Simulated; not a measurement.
# One crystal, many levels of theory: WO2 (2H monolayer), part 2 of 2

Aim: the gap of WO2 (2H monolayer) at several levels of theory on one structure, with the time that each takes.

Density functionals, hybrids and G0W0, plane waves, PAW. Known limits of the many-body steps: finite bands, screening cutoff and k mesh; no spin-orbit coupling in G0W0; screening cutoff under 40 eV in some runs; crude mesh.

So far. Step 5 (PBE0 on the 6×6×1 mesh): Over mesh and listed points the gap is 2.762 eV, from k = Γ to k = (0.333, 0.333, 0.000). The least direct gap found is 3.461 eV, at k = Γ. PBE0 against HSE06: 2.762 − 2.082 = +0.680 eV, with the same mesh, files and cutoff, and both edges at the same k points. Step 6 (G0W0@PBEsol, 6×6×1 mesh, 372 empty bands, screening to …): Over 6 of 7 irreducible mesh points the G0W0 gap is 2.537 eV, from k = Γ to k = (0.333, 0.333, 0.000).

In doubt: masses and optical values from hybrid runs of this build are listed as unsure, which bears on the screening that GW takes from such a start.

### Step 7. G0W0@HSE06, 6×6×1 mesh, 172 empty bands, screening to 54 eV, PAW set soft_1 files

This step: G0W0 on HSE06, plane waves, PAW; PAW set soft_1.

File input.yaml:

```yaml
crystal:
  lattice:
    - [2.8079840141, 0.0, 0.0]
    - [-1.4039920071, 2.4317854897, 0.0]
    - [0.0, 0.0, 28.1]
  atoms:
    - { symbol: W, position: [0.3333333333, 0.6666666667, 0.5] }
    - { symbol: O, position: [0.6666666667, 0.3333333333, 0.543690874] }
    - { symbol: O, position: [0.6666666667, 0.3333333333, 0.456309126] }
  periodic: [true, true, false]
kpoints:
  mp_grid: { grid: [6, 6, 1] }
hamiltonian:
  xc: hse06
  pseudopotentials: { kind: paw, paw: { folder: soft_1 } }
scf:
  occupations: { method: fixed }
gw:
  n_empty_bands: 172
  ecut_chi: 54.0
  qp_bands: [v2, c2]
  qp_kpoints: band_edges
  screening: { model: contour_deformation }
```

The run is started by

```
> dft run input.yaml --threads 4 --pin off --max-ram 17510MiB --backend cpu --events-out ev --progress --plain --runs-dir out
```

Numbers of over 12 decimals in the logs are rounded to 6 here.

The program printed:

```text
[...]
Crystal: 3 atoms, lattice volume = 191.878 Å³
Basis set: ecut = 420 eV, 3777 PW (Γ)
Bands: 17, of which v1, the nominal top of the filled ones, is band 13 counted from 1 (12 counted from 0)
Symmetry: 12 space group operations
[...]
k-points: 7 of 36 (time reversal used)
[...]
1    14     -4.0120   -17.6665    -3.2487   -21.9776  0.7777    -2.9276    -2.9496  root
     1    15     -3.6750   -17.0715    -3.2510   -21.3263  0.7752    -2.6505    -2.6712  root
[...]
6    12    -11.7007   -26.7302     4.8302   -22.3395  0.7329   -11.2653   -11.2612  root
     6    13     -8.6932   -21.8665     1.4622   -20.6552  0.7845    -8.4432    -8.4423  root
     6    14     -4.8769   -17.2567    -3.1016   -21.3543  0.7877    -3.8637    -3.8811  root
     6    15     -1.1602   -17.9307    -4.4958   -23.3088  0.7373    -0.2515    -0.2779  root
[key lines of the parts left out:]
Free energy (F): -11521.832274 eV
Fermi energy:    -6.959150 eV
```

It took 2.9 min on 4 threads of Arm Neoverse N1, shared host; peak memory 1.9 GiB; 10 min of CPU time.

This step gave:

```
bands summed                                    : 185
plane waves in the screening matrix             : 183
G0W0 gap over the corrected points              : 2.829 eV
k of the valence top                            : 0, 0, 0
k of the conduction bottom                      : 0.3333, 0.3333, 0
starting gap on the mesh                        : 2.082 eV
Z at the valence top                            : 0.7845
Z at the conduction bottom                      : 0.7877
least direct G0W0 gap over the corrected points : 3.613 eV
```

Over all 7 irreducible mesh points the G0W0 gap is 2.829 eV, from k = Γ to k = (0.333, 0.333, 0.000). The HSE06 gap of this run on the mesh is 2.082 eV. The two states that bound the G0W0 gap lie that far apart at the start, so the correction of the gap is 2.829 − 2.082 = +0.747 eV. G0W0@HSE06 against G0W0@PBEsol with 185 bands (a further run, in the table below): 2.829 − 2.562 = +0.267 eV, with the same mesh, files and cutoffs, and both edges at the same k points.

### Step 8. The ladder

Each gap is the least one over the points named; times are wall times on shared hosts, not benchmarks. A G0W0 time includes the run's own self-consistent start. Runs with listed points see these and the mesh alone, so an edge that moves elsewhere is missed. Rows marked * are further runs, not shown as steps, whose inputs differ from the G0W0 step on the same start in the columns given; solver thresholds can differ too.

```csv
level,mesh,"files, cutoff","bands summed, screening",points,gap (eV),valence top,conduction bottom,least direct gap (eV),time
PBEsol,9×9×1,"soft_1 PAW, 420 eV",-,mesh and path,1.434,Γ,"(0.333, 0.333, 0.000)",1.961,5.5 s
PBEsol+SOC,9×9×1,"soft_1 PAW, 420 eV",-,mesh and path,1.419,Γ,"(0.333, 0.333, 0.000)",1.757,30 s
HSE06,6×6×1,"soft_1 PAW, 420 eV",-,mesh and listed points,2.082,Γ,"(0.333, 0.333, 0.000)",2.762,42 s
PBE0,6×6×1,"soft_1 PAW, 420 eV",-,mesh and listed points,2.762,Γ,"(0.333, 0.333, 0.000)",3.461,40 s
G0W0@PBEsol*,6×6×1,"soft_1 PAW, 420 eV","74, 27 eV",6 of 7 irreducible mesh points,2.751,Γ,"(0.333, 0.333, 0.000)",3.162,16 s
G0W0@PBEsol*,6×6×1,"soft_1 PAW, 420 eV","185, 54 eV",6 of 7 irreducible mesh points,2.562,Γ,"(0.333, 0.333, 0.000)",3.162,54 s
G0W0@PBEsol,6×6×1,"soft_1 PAW, 420 eV","385, 90 eV",6 of 7 irreducible mesh points,2.537,Γ,"(0.333, 0.333, 0.000)",3.174,3.5 min
G0W0@PBEsol*,6×6×1,"soft_1 PAW, 420 eV","696, 135 eV",6 of 7 irreducible mesh points,2.559,Γ,"(0.333, 0.333, 0.000)",3.185,14 min
G0W0@PBEsol*,9×9×1,"soft_1 PAW, 420 eV","185, 54 eV",8 of 12 irreducible mesh points,2.570,Γ,"(0.333, 0.333, 0.000)",3.173,2.6 min
G0W0@PBEsol*,3×3×1,"soft_1 PAW, 420 eV","185, 54 eV",all 3 irreducible mesh points,2.290,Γ,"(0.333, 0.333, 0.000)",2.866,15 s
G0W0@HSE06,6×6×1,"soft_1 PAW, 420 eV","185, 54 eV",all 7 irreducible mesh points,2.829,Γ,"(0.333, 0.333, 0.000)",3.613,2.9 min
```

### Step 9. What came out

```json
{"PBEsol, over mesh and path": "1.434 eV", "PBEsol+SOC, over mesh and path": "1.419 eV", "HSE06, over mesh and listed points": "2.082 eV", "PBE0, over mesh and listed points": "2.762 eV", "G0W0@PBEsol (385 bands, 6×6×1), over 6 of 7 irreducible mesh points": "2.537 eV", "G0W0@HSE06, over all 7 irreducible mesh points": "2.829 eV", "known limits": "finite bands, screening cutoff and k mesh; no spin-orbit coupling in G0W0; screening cutoff under 40 eV in some runs; crude mesh"}
```

What this shows: The rows run from 1.419 eV (PBEsol+SOC) to 2.829 eV (G0W0@HSE06). They differ in mesh, bands and screening cutoff of G0W0 and the points over which the gap was sought as well as in level, so only pairs that share these are like for like. PBEsol+SOC against PBEsol: 1.419 − 1.434 = −0.015 eV, with the same mesh, set of files (read in its fully relativistic form for the spin-orbit run) and cutoff, and both edges at the same k points. PBE0 against HSE06: 2.762 − 2.082 = +0.680 eV, with the same mesh, files and cutoff, and both edges at the same k points. G0W0@HSE06 against G0W0@PBEsol with 185 bands: 2.829 − 2.562 = +0.267 eV, with the same mesh, files and cutoffs, and both edges at the same k points. G0W0@PBEsol (385 bands, 6×6×1) moves the gap of its own start on the mesh by 2.537 − 1.434 = +1.103 eV, between the same two levels. Both edges that PBEsol shows over mesh and path lie at k points where levels were corrected. Levels at other points were not corrected, so a lower G0W0 gap elsewhere in the zone is not ruled out. G0W0@HSE06 moves the gap of its own start on the mesh by 2.829 − 2.082 = +0.747 eV, between the same two levels. Both edges that HSE06 shows over mesh and listed points lie at k points where levels were corrected. Levels at other points were not corrected, so a lower G0W0 gap elsewhere in the zone is not ruled out. What spin-orbit coupling does to the G0W0 levels was not computed, so no sum with the G0W0 gap is formed. For G0W0@PBEsol: from 74 bands and 27 eV to 696 bands and 135 eV the gap moves by 2.559 − 2.751 = −0.192 eV (rung by rung 2.751, 2.562, 2.537, 2.559 eV); bands and screening cutoff rise together, so their parts are not told apart. The gap turns back along the series (2.751, 2.562, 2.537, 2.559 eV), so no line is drawn and the limit is not known. The other G0W0 rows are shown at one basis each (185 bands), so their distance from the limit is not known here. With the 9×9×1 mesh in place of the 6×6×1 mesh and all else as in the G0W0@PBEsol row with 185 bands, the gap differs by 2.570 − 2.562 = +0.008 eV, and that of the start by 1.434 − 1.434 = +0.000 eV. With the 3×3×1 mesh in place of the 6×6×1 mesh and all else as in the G0W0@PBEsol row with 185 bands, the gap differs by 2.290 − 2.562 = −0.272 eV, and that of the start by 1.428 − 1.434 = −0.006 eV. The G0W0 runs are scalar-relativistic. G0W0 is shown with one set of atomic data (soft_1 PAW), so the error from the files is not known here. A screening cutoff under 40 eV is crude: G0W0@PBEsol with 74 bands at 27 eV. The 3×3×1 mesh is crude for this cell: the images of its supercell lie only 8 Å apart.

[Paths, hosts, dates, memory and timing lines, banners, echoed tables and standing remarks are left out of the program output.]

[Logs are printed without paths, hosts, clocks, repeated set-up lines and the standing remarks that a program may print on its own settings, such as how far it seeks lower states.]

[Runs of the session that timed out or met a known fault of the program may be left out.]

[Cells called generated may have been cut or substituted from an entry of the Crystallography Open Database or the Materials Project.]

[Hosts, paths, dates, database ids (printed as entryN), source tags and the programs' standing remarks are cut or masked in the printed files.]
